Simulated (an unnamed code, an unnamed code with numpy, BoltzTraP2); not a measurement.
## What limits the mobility in Ba2TeSe (invented, alpha-NaFeO2 type)

Estimate the carrier mobilities of Ba2TeSe (invented, alpha-NaFeO2 type) from masses, dielectric constants, phonons and deformation potentials. The cell was relaxed beforehand at this level; its volume lies 6.3 % under that of the starting entry.

Main program and level: unnamed code; DFT PBEsol, scalar-relativistic, plane waves, PAW.

### Step 1. Starting point

Symmetry: R-3m, No. 166, trigonal system. The conventional cell has a = 4.761 Å, b = 4.761 Å, c = 23.423 Å, α = 90.00°, β = 90.00°, γ = 120.00°. Se has 6 Ba at 3.31 Å nearest. Nearest to Te lie 6 Ba at 3.44 Å. Ba has 3 Se at 3.31 Å and 3 Te at 3.44 Å nearest. Farther neighbours and most contacts between anions are not listed.

### Step 2. Tighter thresholds

The runs that follow take small differences, which need a base closer to rest than an ordinary relaxation gives.

Contents of input.yaml:

```yaml
crystal:
  lattice:
    - [2.3804877576, 1.3743750841, 7.8076959389]
    - [-2.3804877576, 1.3743750841, 7.8076959389]
    - [0.0, -2.7487506588, 7.8076958525]
  atoms:
    - { symbol: Se, position: [1.0, 0.0, 0.0] }
    - { symbol: Te, position: [0.5, 0.5, 0.5] }
    - { symbol: Ba, position: [0.2549509696, 0.2549509696, 0.2549509696] }
    - { symbol: Ba, position: [0.7450490304, 0.7450490304, 0.7450490304] }
kpoints:
  mp_grid: { grid: [9, 9, 9] }
hamiltonian:
  xc: pbesol
scf:
  occupations: { method: fixed }
output:
  forces: true
  stress: true
  eigenvalues: true
relax:
  adjacent_minimum: "off"
  f_tol: 0.001
  max_steps: 60
  cell: { stress_tol: 0.01 }
```

Launch:

```sh
> dft run input.yaml --threads 2 --pin off --max-ram 5120MiB --backend cpu --events-out ev --progress --plain --runs-dir out
```

Numbers of over 12 decimals in the logs are rounded to 6 here.

Log:

```text
[...]
cell:  # Å, volume = 153.2659 Å³
    - [2.380488, 1.374375, 7.807696]
    - [-2.380488, 1.374375, 7.807696]
    - [0.0, -2.748751, 7.807696]
  atoms:
    - { symbol: Se, position: [1.0, 0.0, 5.551115123125783e-17] }
    - { symbol: Te, position: [0.5, 0.5, 0.5] }
    - { symbol: Ba, position: [0.2549509696, 0.2549509696, 0.254951] }
    - { symbol: Ba, position: [0.7450490304, 0.7450490304, 0.7450490304] }
[key lines of the parts left out:]
SCF converged after 5 iterations
Free energy (F): -24058.625993 eV
Fermi energy:    6.686269 eV
P = ⅓ Tr σ = -0.0017 GPa (-0.017 kbar)
```

Wall time 9.5 s (2 threads of AMD EPYC 9R45, shared host); peak memory 0.73 GiB.

Little changed from the start: no atom moved by 0.005 Å and no cell edge by 0.1 %.

This step gave:

```
free energy                         : -24058.6260 eV
pressure                            : -0.001748 GPa
energy per atom                     : -6014.6565 eV
volume per atom                     : 38.32 Å³
VBM k                               : 0, 0, 0
CBM k                               : 0.1111, -0.4444, -0.4444
gap on the ground-state mesh        : 1.546 eV
direct gap on the ground-state mesh : 1.861 eV
```

### Step 3. Effective masses

The curvature is taken from levels at small steps around each extremum, in 13 directions and at two step lengths.

Contents of input.yaml:

```yaml
crystal:
  lattice:
    - [2.3804877576, 1.3743750841, 7.8076959389]
    - [-2.3804877576, 1.3743750841, 7.8076959389]
    - [0.0, -2.7487506589, 7.8076958525]
  atoms:
    - { symbol: Se, position: [1.0, 0.0, 0.0] }
    - { symbol: Te, position: [0.5, 0.5, 0.5] }
    - { symbol: Ba, position: [0.2549509696, 0.2549509696, 0.2549509696] }
    - { symbol: Ba, position: [0.7450490304, 0.7450490304, 0.7450490304] }
kpoints:
  mp_grid: { grid: [9, 9, 9] }
hamiltonian:
  xc: pbesol
scf:
  occupations: { method: gaussian, width: 0.01 }
  n_extra_bands: 10
output:
  eigenvalues: true
  eigenstates:
    kpoints:
      - [0.0, -0.5, -0.5]
      - [0.003030931, -0.503030931, -0.5]
      - [0.001749909, -0.498250091, -0.503499818]
      - [0.009941067, -0.490058933, -0.490058933]
      - [0.003380564, -0.50090582, -0.502474745]
      - [0.00090582, -0.503380564, -0.497525255]
      - [0.009172588, -0.495113796, -0.492970604]
      - [-0.004886204, -0.509172588, -0.507029396]
      [... 151 more points cut here ...]
checkpoint:
  read: start.run
  write: ck
  compress: false
  write_wavefunctions: false
  write_every: 100000
```

Log:

```text
Warning: checkpoint.read: basis.xc_grid differs: saved 2, current 1 (points along each axis for each point of the dense box; where the key is left out runs that use forces, runs that use the stress, dielectric runs by a finite field, finite-displacement phonons, runs of phonons.displacement_patterns under a GGA or a meta-GGA, phonons by method: dfpt, dielectric runs by the response, runs on support functions, runs on [...]
[...]
--- Band table (eV; the first three rows and the last of 85) ---
  k-point 0: bands = [... 22 lower, 5.3582, 6.5481, 6.6863, 6.6863, 9.4821, 9.7913, 9.7913, 9.7980, ... 6 higher]
  k-point 1: bands = [... 22 lower, 5.4037, 6.2086, 6.4540, 6.5921, 9.6523, 9.7704, 10.0377, 10.0946, ... 6 higher]
  k-point 2: bands = [... 22 lower, 5.4630, 5.7611, 6.1821, 6.3949, 9.4041, 10.2048, 10.5335, 10.6606, ... 6 higher]
  k-point 84: bands = [... 22 lower, 5.5383, 5.8495, 6.2499, 6.3147, 9.4867, 9.9375, 10.4013, 10.6268, ... 6 higher]
[key lines of the parts left out:]
SCF converged after 2 iterations
Free energy (F): -24058.626000 eV
Fermi energy:    7.459489 eV
```

The job ended after 9.6 s (2 threads; peak memory 0.74 GiB; 19 s of CPU time).

This step gave:

```yaml
gap: 1.515 eV
gap_on_the_ground_state_mesh: 1.547 eV
least_direct_gap_at_the_extrema: 1.830 eV
```

Principal masses from central differences at 0.008 and 0.03 1/Å; none where several bands meet, where no mass tensor could be fitted or where the gap at the point is too small for a parabola; further search points (duplicates, points on the flank of a listed extremum, points without a mass tensor) are left out. Band extrema:

```csv
band,point,k1,k2,k3,valleys in the zone,degeneracy,E - E_VBM (eV),direct gap there (eV),m1 (m_e),m2 (m_e),m3 (m_e),DOS mass of one valley (m_e),conductivity mass (m_e),non-parabolicity (1/eV)
conduction,F,0,-0.5,-0.5,3,1,1.515,1.83,0.27,0.282,1.31,0.463,0.374,-
valence,Γ,0,0,0,1,2,0,2.796,-,-,-,-,-,-
```

The refined gap is 1.515 eV, 31 meV under the value on the ground-state mesh, which misses an extremum. Spin–orbit coupling is left out, and with these heavy atoms it can move the edges and change the masses.

### Step 4. Deformation potentials

Levels of different cells share no zero. Differences between bands need none; single edges are taken against a deep semicore band.

This step: DFT PBEsol, scalar-relativistic, plane waves, PAW (unnamed code with numpy post-processing).

Numbers from this step:

* modulus for uniform scaling (Voigt): 35.8 GPa
* conduction volume potential: 1.521 eV, from the deepest semicore band
* valence volume potential: -0.634 eV, from the deepest semicore band
* longitudinal constants: 60.8, 60.8, 53.3 GPa, along x, y and z of the run's Cartesian frame, ions relaxed
* effective acoustic potentials: 1.6, 1.84 eV, electrons and holes, as the scattering model takes them: the volume part, with a shear part where a uniaxial potential or b and d were obtained; below cubic symmetry the r.m.s. over the strain directions that were run, each counted once
* bulk modulus: 35.8 GPa
* volume deformation potential of the gap: 2.155 eV, dE_gap/dlnV
* pressure coefficient of the gap: -60.2 meV/GPa

Central differences at +-0.005; hydro per unit volume strain; mean over a degenerate set; potential at the nuclei: smooth potential under a Gaussian of 0.2 Å, mean over atoms; neither reference gives absolute potentials. Deformation, by row:

```csv
strain,band,point,kx (Å⁻¹),ky (Å⁻¹),kz (Å⁻¹),"dE/d(strain), from the electrostatic potential at the nuclei (eV)",the same from the deepest semicore band (eV),lowest branch less the mean (eV),highest branch less the mean (eV)
hydro,conduction,F,0.66,0.381,-0.268,-,1.521,-,-
hydro,valence,Γ,0,0,0,-,-0.634,0,0
xx,conduction,F,0.66,0.381,-0.268,-,1.418,-,-
xx,conduction,F,0,-0.762,-0.268,-,1.204,-,-
xx,valence,Γ,0,0,0,-,-1.598,-1.655,1.655
zz,conduction,F,0.66,0.381,-0.268,-,1.822,-,-
zz,valence,Γ,0,0,0,-,1.215,0,0
```

One per cent more volume, by uniform scaling, moves the gap of 1.52 eV by +22 meV.

### Step 5. Linear response at Γ

The response to fields and displacements at Γ gives ε∞, the Born charges and the optical modes.

This step: DFT PBEsol, scalar-relativistic, plane waves, PAW (unnamed code).

input.yaml, the sections that differ from step 3:

```yaml
scf:
  occupations: { method: fixed }
output:
  eigenvalues: true
phonons:
  method: dfpt
  dielectric: true
  rigid_motions: translations
# crystal, kpoints, hamiltonian: as in step 3
# checkpoint: removed
```

Log:

```text
[...]
Crystal: 4 atoms, lattice volume = 153.266 Å³
Basis set: ecut = 420 eV, 2961 PW (Γ), exchange–correlation on 120×120×120 points (8 copies of the dense FFT grid, shifted against one another)
Bands: 32, of which v1, the nominal top of the filled ones, is band 26 counted from 1 (25 counted from 0)
Symmetry: 12 space group operations
k-points: 205 of 729 (irreducible under 2 space group operations, time reversal used)
[...]
optical modes at Γ + LO–TO along q̂ = [1.0000, 0.0000, 0.0000]:
      ω (cm⁻¹)  modes    IR ((D/Å)²/amu)
[...]
optical modes at Γ + LO–TO along q̂ = [0.0000, 1.0000, 0.0000]:
      ω (cm⁻¹)  modes    IR ((D/Å)²/amu)
[...]
optical modes at Γ + LO–TO along q̂ = [0.0000, 0.0000, 1.0000]:
      ω (cm⁻¹)  modes    IR ((D/Å)²/amu)
[...]
102.45      2             9.7730
        113.71      1             0.0457
        120.09      1             0.0000
        153.49      1             5.4844
[key lines of the parts left out:]
SCF converged after 9 iterations
Free energy (F): -24058.625993 eV
Fermi energy:    6.686270 eV
```

It took 8.8 min on 2 threads; peak memory 4.7 GiB.

This step gave:

| Property | Result |
| --- | --- |
| point group | -3m |
| gap on the ground-state mesh | 1.546 eV |

ε∞:

```
5.96 0.00 0.00
0.00 5.96 0.00
0.00 0.00 5.92
```

ε₀ (ions relaxed, fixed cell):

```
13.51  0.00  0.00
 0.00 13.51  0.00
 0.00  0.00 13.32
```

Born charge (rows field, columns displacement) (e), principal values of the symmetric part by kind of site:

```csv
atom,atoms with these values,low,middle,high,mean
Se1,1,-2.69,-2.69,-2.69,-2.69
Te2,1,-2.52,-2.49,-2.49,-2.50
Ba3,2,2.59,2.59,2.60,2.59
```

In full for Se1:

```
-2.69  0.00  0.00
 0.00 -2.69  0.00
 0.00  0.00 -2.69
```

Transverse modes. Infrared lines, with heights relative to the strongest:

```csv
position (cm⁻¹),label,"IR intensity ((D/A)^2/amu), degenerate modes summed, relative"
72,Eg,0.0
89,Eu,12
101,A2u,51
102,Eu,100
116,A2u,5.7
120,A1g,0.0
```

No LO-TO term; unit eigenvectors of the mass-weighted matrix. Modes at Γ, with each element's share of the kinetic energy:

```csv
mode,frequency (cm⁻¹),symmetry,Se %,Te %,Ba %
1,0.0,-,16,27,57
2,0.0,-,16,27,57
3,0.0,-,16,27,57
4,72.0,Eg,0,0,100
5,72.0,Eg,0,0,100
6,88.8,Eu,18,70,12
7,88.8,Eu,18,70,12
8,100.7,A2u,14,44,42
9,102.5,Eu,65,3,31
10,102.5,Eu,65,3,31
11,115.5,A2u,70,30,1
12,120.1,A1g,0,0,100
```

Displacements in mode 4 (72.0 cm⁻¹), the largest set to 1:
```
Se1  0.00  0.00  0.00
Te2  0.00  0.00  0.00
Ba3 -0.11  1.00  0.00
Ba4  0.11 -1.00  0.00
```

Displacements in mode 9 (102.5 cm⁻¹), the largest set to 1:
```
Se1  0.00  1.00  0.00
Te2  0.00  0.18  0.00
Ba3  0.00 -0.37  0.00
Ba4  0.00 -0.37  0.00
```

The ions raise the dielectric constant from 5.94 to 13.4, as means over the axes. At Γ itself the modes leave out the LO-TO term; with it the longitudinal polar modes lie above their transverse partners.

### Step 6. Models fed with these numbers

The masses and dielectric data now enter closed formulas: Feynman's polaron for polar coupling, and, with the potentials and the stiffness, relaxation times for acoustic, polar and impurity scattering.

This step: DFT PBEsol, scalar-relativistic, plane waves, PAW (unnamed code with numpy post-processing).

Numbers from this step:

```yaml
electron_hydrogenic_level: 28.2 meV, effective-mass donor or acceptor, conductivity mass and static constant
electron_bohr_radius: 19 Å
froehlich_estimate_of_the_gap_shift: -73.1 meV, zero-point, weak-coupling estimate
```

Parabolic valleys; elastic rates added, polar scattering with in-scattering (Rode's ladder). Electrons at 300 K, model:

```csv
n = N_ionised (cm^-3),mobility (cm²/Vs),|S| (uV/K),conductivity (S/cm),power factor (uW/cm K²)
1.00e15,65.3,1094,0.0105,0.0125
1.00e16,65.2,896,0.104,0.0838
1.00e17,64.1,699,1.03,0.503
1.00e18,60.6,507,9.71,2.5
1.00e19,56.2,316,90,8.96
1.00e20,59.6,137,954,18
```

Parabolic valleys; elastic rates added, polar scattering with in-scattering (Rode's ladder). Holes at 300 K, model:

```csv
n = N_ionised (cm^-3),mobility (cm²/Vs),|S| (uV/K),conductivity (S/cm),power factor (uW/cm K²)
1.00e15,27.9,1119,0.00447,0.0056
1.00e16,27.9,920,0.0446,0.0378
1.00e17,27.5,723,0.441,0.231
1.00e18,26.3,530,4.22,1.18
1.00e19,24.3,339,38.9,4.49
1.00e20,25,158,401,9.98
```

Isotropic Froehlich model, one effective LO mode; binding, v, w, mass and radius near 0 K, while the mobility takes v and w at 300 K. Polarons, by row:

```csv
carrier,Froehlich alpha,alpha hw (meV),Feynman binding energy (meV),v,w,model mass v²/w² (band masses),radius (Å),Hellwarth mobility at 300 K (cm²/Vs)
electron,1.72,32.3,33.2,3.16,2.71,1.35,39.9,47.6
hole,2.16,40.8,42.2,3.23,2.64,1.49,27.9,18.9
```

300 K, model. Table of mobility by carriers; values in cm²/Vs:

```csv
carriers (cm^-3),"electron, mobility","hole, mobility"
1.0e15,65.3,27.9
1.0e16,65.2,27.9
1.0e17,64.1,27.5
1.0e18,60.6,26.3
1.0e19,56.2,24.3
1.0e20,59.6,25
```

Models at n = N_ionised = 1e16 cm^-3; no intervalley or optical deformation scattering. Electron mobility against temperature; values in cm²/Vs:

```csv
temperature (K),Hellwarth polaron,acoustic,polar optical,impurity,total
100,140,61300,362,18600,334
150,82.3,33400,149,30000,145
200,63.2,21700,97.7,42500,96.2
300,47.6,11800,65.8,70100,65.2
400,40.4,7670,54,1.0e5,53.5
500,36,5490,47.5,1.3e5,46.9
700,30.7,3310,39.8,2.1e5,39.1
```

Models at n = N_ionised = 1e16 cm^-3; no intervalley or optical deformation scattering. Hole mobility against temperature; values in cm²/Vs:

```csv
temperature (K),Hellwarth polaron,acoustic,polar optical,impurity,total
100,53.7,12500,156,11800,146
150,31.9,6800,64.2,19100,62.5
200,24.7,4410,42,27200,41.3
300,18.9,2400,28.3,45200,27.9
400,16.2,1560,23.3,65100,22.8
500,14.5,1120,20.4,86700,19.9
700,12.5,674,17.1,1.3e5,16.5
```

Formulas: α = (e²/4πε₀ħ)(1/ε∞ − 1/ε₀)√(m/2ħω) with the density-of-states mass of one valley; Feynman's variational v and w at temperature (Ōsaka), with Hellwarth's mobility on the conductivity mass; acoustic rate ∝ D² kT g(E)/C; Brooks–Herring impurities; elastic rates added at each energy, and the polar term solved with its in-scattering on Rode's ladder of energies E ± ħω; hydrogenic level 13.6 eV · m/ε₀² on the conductivity mass. The relaxation-time rows were computed again from the same inputs, since a first pass had left out the in-scattering and read low.

The models took:

| Property | Result |
| --- | --- |
| masses from | DFT PBEsol, scalar-relativistic, plane waves, PAW  |
| coupling from | DFT PBEsol, scalar-relativistic, plane waves, PAW  |
| ε∞ | 5.945  |
| ε static | 13.44  |
| LO energy | 18.84 meV, effective (Hellwarth-Biaggio B) |
| longitudinal modulus | 58.3 GPa |
| potential reference | deepest semicore band  |
| electron DOS mass | 0.463 m_e, one valley and band |
| electron conductivity mass | 0.374 m_e |
| electron valleys or bands | 3  |
| electron deformation potential | 1.6 eV (0.5 at least) |
| hole DOS mass | 0.737 m_e, one valley and band |
| hole conductivity mass | 0.692 m_e |
| hole valleys or bands | 2  |
| hole deformation potential | 1.84 eV (0.5 at least) |

### Step 7. Summary of results

* electron polaron: α = 1.72, binding 33.2 meV, Hellwarth mobility (polar modes) 47.6 cm²/Vs at 300 K
* hole polaron: α = 2.16, binding 42.2 meV, Hellwarth mobility (polar modes) 18.9 cm²/Vs at 300 K
* electron mobility, model, 300 K, 1e17 cm⁻³: 64.1 cm²/Vs
* hole mobility, model, 300 K, 1e17 cm⁻³: 27.5 cm²/Vs
* electron hydrogenic level: 28.2 meV, effective-mass donor or acceptor, conductivity mass and static constant
* electron bohr radius: 19 Å
* Fröhlich estimate of the gap shift: -73.1 meV, zero-point, weak-coupling estimate

**Reading.** The relaxation-time mobilities include in-scattering, computed again from the inputs after a first pass without it. Both carriers couple with intermediate strength, and form large polarons of raised mass. The continuum model cannot tell whether a carrier traps itself on a few atoms, as holes do in many halides and oxides. Two models stand side by side: the polaron model dresses the carrier and counts polar modes alone, while the relaxation-time model keeps the bare mass and adds acoustic and impurity scattering, so their mobilities need not agree. Hellwarth's formula also reads low where kT is well under the phonon energy, by about 3kT/2ħω. For electrons at 300 K and 1e16 cm⁻³ the polar optical scattering limits the model's mobility. For holes at 300 K and 1e16 cm⁻³ the polar optical scattering limits the model's mobility. The masses differ strongly by direction, which one averaged mobility hides. These are closed-form models on parabolic, isotropic bands, good for trends. They leave out intervalley, optical deformation and piezoelectric scattering, so where polar coupling is weak the mobilities can be several times too high, for holes up to ten times. Semilocal functionals usually give gaps that are too small, and light masses that are too light along with them. Spin–orbit coupling is left out, which can shift and split bands of the heavier elements. The structure was built on a prototype and is not known to exist; its stability against other structures was not tested.

[Launcher and loader lines and one remark on files are left out of these logs.]

[Logs are printed without paths, hosts, clocks, repeated set-up lines and the standing remarks that a program may print on its own settings, such as how far it seeks lower states.]

[Hosts, paths, dates, database ids (printed as entryN), source tags and the programs' standing remarks are cut or masked in the printed files.]
